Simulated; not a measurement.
## CaTiO3 (model cell, started as cubic perovskite with Ti in the octahedra), mode at q = (-0.5, -0.5, -0.5) of 221.1i cm⁻¹, pattern of space group no. 74: energy from the parent against largest atomic shift, fitted and tested on a withheld row

System: CaTiO3 (model cell, started as cubic perovskite with Ti in the octahedra), mode at q = (-0.5, -0.5, -0.5) of 221.1i cm⁻¹, pattern of space group no. 74, 2 Ca, 2 Ti and 6 O in the cell. Cell as run: a = 5.380, b = 5.380, c = 5.380 Å, angles 90.0, 60.0, 60.0°, 10 atoms. From the study “CaTiO3 (model cell, started as cubic perovskite with Ti in the octahedra): following an unstable mode”.

Method: DFT LDA, scalar-relativistic, plane waves, PAW; PAW set soft_1. Settings shared by all rows: cutoff 420 eV, 8×8×8 k-mesh. Each path keeps the symmetry of its pattern, so a lower phase may lie along a pattern not tried. The starting cell was built on a prototype and not taken from a measurement, so the phase need not exist.

The table, with one value held back:

```csv
largest atomic shift (Å),energy from the parent (meV/atom)
0,0.00
0.04,-0.92
0.08,-3.62
0.14,-10.67
0.22,-24.20
0.32,-43.12
0.45,?
0.6,-31.42
```

Q: What energy from the parent should the row at largest atomic shift = 0.45 Å hold? Fit a suitable law to the other rows.

**Law.** Measured from the parent, where it is zero, the energy is expanded in even powers of the amplitude, as for a mode whose two signs are alike. In symbols, E = c2 u² + c4 u⁴ + c6 u⁶, with energy from the parent in meV/atom.

**Fit.** Least squares on 6 rows gives c2 = -573.903, c4 = 1548.47 and c6 = -546.473.

```csv
largest atomic shift (Å),computed,fit,computed − fit
0.04,-0.92,-0.914,-0.006
0.08,-3.62,-3.610,-0.010
0.14,-10.67,-10.658,-0.012
0.22,-24.20,-24.211,0.011
0.32,-43.12,-43.118,-0.002
0.6,-31.42,-31.420,0.000
```

The quadratic term is negative, so the parent is unstable along this mode; the fit's minimum lies at u = 0.456 Å, 57.3 meV/atom down.

**Prediction.** At largest atomic shift = 0.45 Å the law predicts -57.256 meV/atom. The computed value is -57.66 meV/atom, 0.404 below the prediction (0.7 % of it). The row lies between fitted rows, so this is an interpolation. The miss is 48 times the rms residual of the fit, 0.008.

Wall times in the study that this comes from, which may hold more runs than are used here (LDA, CaTiO3, cutoff 420 eV), all on 4 threads of AMD EPYC 9R45 (Zen 5), shared host:

| run | atoms | k-mesh | q-mesh | runs | wall time |
| --- | --- | --- | --- | --- | --- |
| SCF | 5 | 6×6×6 | – | 1 | 1.1 s |
| cell relaxation | 5 | 8×8×8 | – | 2 | 0.77 to 2.5 s each |
| DFPT phonons | 5 | 8×8×8 | – | 1 | 17 s |
| DFPT phonons | 5 | 8×8×8 | 4×4×4 | 1 | 2.9 min |
| SCF | 10 | 8×8×8 | – | 24 | 1 to 3.1 s each |
| cell relaxation | 10 | 8×8×8 | – | 3 | 3.5 to 15 s each |
| DFPT phonons | 10 | 8×8×8 | – | 1 | 2.9 min |
| cell relaxation | 10 | 6×6×6 | – | 1 | 1.9 s |
| DFPT phonons | 10 | 6×6×6 | – | 1 | 65 s |

[Logs are printed without paths, hosts, clocks, repeated set-up lines and the standing remarks that a program may print on its own settings, such as how far it seeks lower states.]

[Hosts, paths, dates, database ids (printed as entryN), source tags and the programs' standing remarks are cut or masked in the printed files.]
